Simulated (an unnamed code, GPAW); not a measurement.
# Polarising 2H-MoTe2 bilayer, 2H (AA') with a field along the normal

The dipole of the cell at several fields, atoms fixed. What does the strongest field give, and what length does the slope stand for?

**Method.** GPAW 26.7.0, plane waves (400 eV), PAW setups, PBE, 9×9 mesh, a dipole layer in the vacuum; geometry relaxed without an applied field with the unnamed code. The cell's area is 10.61 Å², and e/ε0 = 180.95 V Å.

Results, with one row withheld:

```tsv
field (V/Å)	dipole (e Å)
−0.2	−0.1483
−0.1	−0.0741
−0.05	−0.0371
0.05	0.0371
0.1	0.0741
0.2	0.1483
0.3	?
```

To predict: What is the dipole at 0.3 V/Å?

Worked answer. A line through the 6 points has the slope α = 0.741 e Å per V/Å and the intercept p₀ = −0.0000 e Å (r.m.s. residual 3.1e−05). At 0.3 V/Å it gives p = −0.0000 + 0.741 × 0.3 = 0.2224 e Å; the run gives 0.2225 e Å, so the response stays linear to 0.1 % of the induced part. Dividing by ε0 and the area: α/(ε0 A) = 0.741 × 180.95 / 10.61 = 12.64 Å, against 10.48 Å between the outer nuclei. For a gapped layer this length is t(1 − 1/ε), so it fixes ε only once a thickness t is chosen.

**Limits.** This is the electronic response alone; ions that move would add to it in polar layers. No run was spin-polarised, so magnetic states weren't tested. Spin-orbit coupling is left out, which matters for the heavier atoms here.

Wall times in the study that this comes from, which may hold more runs than are used here (Te2Mo, 6 atoms), on shared hosts:

| program | run | level | k-mesh | cutoff | hardware | runs | wall time |
| --- | --- | --- | --- | --- | --- | --- | --- |
| unnamed code | cell relaxation | PBE+D3(BJ) | 9×9×1 | 420 eV | 4 threads of Intel Xeon Platinum 8375C at 2.90GHz (Ice Lake) | 1 | 25 s |

[Logs are printed without paths, hosts, clocks, repeated set-up lines and the standing remarks that a program may print on its own settings, such as how far it seeks lower states.]
